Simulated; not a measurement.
Co(0001) / 6.0 Å vacuum / Co(0001): current against voltage. The cell holds 24 atoms: 24 Co. Cell: a = 2.505 Å, b = 2.505 Å, c = 64.982 Å, α = 90.0°, β = 90.0°, γ = 120.0°. It derives from Co. Regions: left lead, 12 atoms (12 Co); right lead, 12 atoms (12 Co). Vacuum lies along c. The calculation used plane-wave DFT, PBE, PAW files, collinear spin; density and current solved under bias between two reservoirs (Landauer), atoms on ideal sites; PAW set soft_1 (and 2 further levels or steps), with cutoff 420 eV, 9×9×1 k-mesh, Fermi-Dirac occupations, smearing width 0.1 eV, left face Co(0001), right face Co(0001), gap 6 A, plane to plane, PAW set soft 1, starting moments on Co, summing to 48 μB in one of its runs. The conductance at 0 V is 2.2e13 S/m², the current density at 0.3 V is 3.49e12 A/m² and the current density at 0.6 V is 5.99e12 A/m². The current density at 1 V is 9.95e12 A/m², the current density at 1.5 V is 1.40e13 A/m² and the current density at 2 V is 1.97e13 A/m². The voltage drop at 2 V is 1.99 V. It took 2 runs, 45 min in all on 4 threads of Intel Xeon 6975P-C (Granite Rapids), shared host (the runs of this entry). The junction passes 2.0e13 A/m² at 2 V and has a conductance of 2.2e13 S/m² at 0 V. With 0.015 G0 per surface cell the junction is in the tunnelling regime. The run is spin-polarised, with a total moment of 38.44 μB a cell (absolute 42.70). The program's warnings: xc potential rough in thin density. The program's estimate of what unresolved edges and levels may hide is 0.28 times the current at worst; it passes a fifth at 2 V, so those currents, and ratios taken from them, are uncertain by as much. One magnetic start was tried, and the two spins conduct in parallel without mixing.

[Hosts, paths, dates, database ids (printed as entryN), source tags and the programs' standing remarks are cut or masked in the printed files.]
